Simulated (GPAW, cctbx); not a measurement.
## What do these deviations say about the bonding?

MgB2, P6/mmm (no. 191), a = 3.0860 Å, b = 3.0860 Å, c = 3.5210 Å, α = 90.00°, β = 90.00°, γ = 120.00°.

```csv
atom,mult.,x,y,z
Mg1,1,0,0,0
B1,2,1/3,2/3,1/2
```

The cell is fixed at the measured lattice constants.

Absolute values of the static structure factors of the conventional cell from DFT (PBE, GPAW) against free spherical atoms, in electrons:

```
hkl  d (Å)  free atoms  crystal
001  3.521        2.81     2.20
100  2.673        6.07     5.80
101  2.129       10.64    10.76
002  1.760       11.75    11.89
110  1.543       10.89    10.76
102  1.470        5.08     5.04
111  1.413        3.16     3.26
200  1.336        4.75     4.94
201  1.249        7.85     7.75
003  1.174        2.59     2.47
```

**Question.** Which way does charge move, and which reflections show it best?

Project each element's phase sum on the total phase. |F| rises if density moves to atoms that scatter in phase and falls if it moves to atoms that scatter against it; the rule is for low angles, since changes of shape take over beyond. Where all elements are in phase the terms compete, and the compactness of the donor's and the acceptor's density matters too.

| hkl | Mg in phase | B in phase | change (e) | (%) |
| --- | --- | --- | --- | --- |
| 001 | +1.0 | -2.0 | -0.61 | -21.8 |
| 100 | +1.0 | -1.0 | -0.27 | -4.5 |
| 101 | +1.0 | +1.0 | +0.12 | +1.1 |
| 002 | +1.0 | +2.0 | +0.15 | +1.2 |
| 110 | +1.0 | +2.0 | -0.13 | -1.2 |
| 102 | +1.0 | -1.0 | -0.04 | -0.7 |
| 111 | +1.0 | -2.0 | +0.10 | +3.2 |
| 200 | +1.0 | -1.0 | +0.19 | +4.0 |

Low-angle reflections that set elements apart and change by more than 0.05 e: 001 and 100. The signs fit a gain of density on B and a loss on Mg. The best witness is 001, -21.8 %, where B enters with -2.0. The real-space density agrees: Voronoi charges Mg +0.42, B -0.21 e. The shortest bond, B–B, has Δρ = +0.23 e/Å³ at its midpoint, a covalent bond charge.

Measured cost of the runs behind these results (MgB2), on shared hosts:

| program | run | level | atoms | k-mesh | cutoff | hardware | wall time |
| --- | --- | --- | --- | --- | --- | --- | --- |
| GPAW | SCF and density | PBE | 3 | 18×18×14 | 900 eV | 4 MPI ranks of Arm Neoverse V1 | 33 s |
| cctbx | structure factors | – | – | – | – | 1 thread of Arm Neoverse V1 | 0.29 s |

Each time is that of one step. Some steps read the files of earlier runs, which need not all be listed here.

[Outputs are excerpts: Python notices, other lines and further rows are left out; steps that failed or that the build refused (PBEsol, TPSS) are not shown.]

[Logs are printed without paths, hosts, clocks, repeated set-up lines and the standing remarks that a program may print on its own settings, such as how far it seeks lower states.]
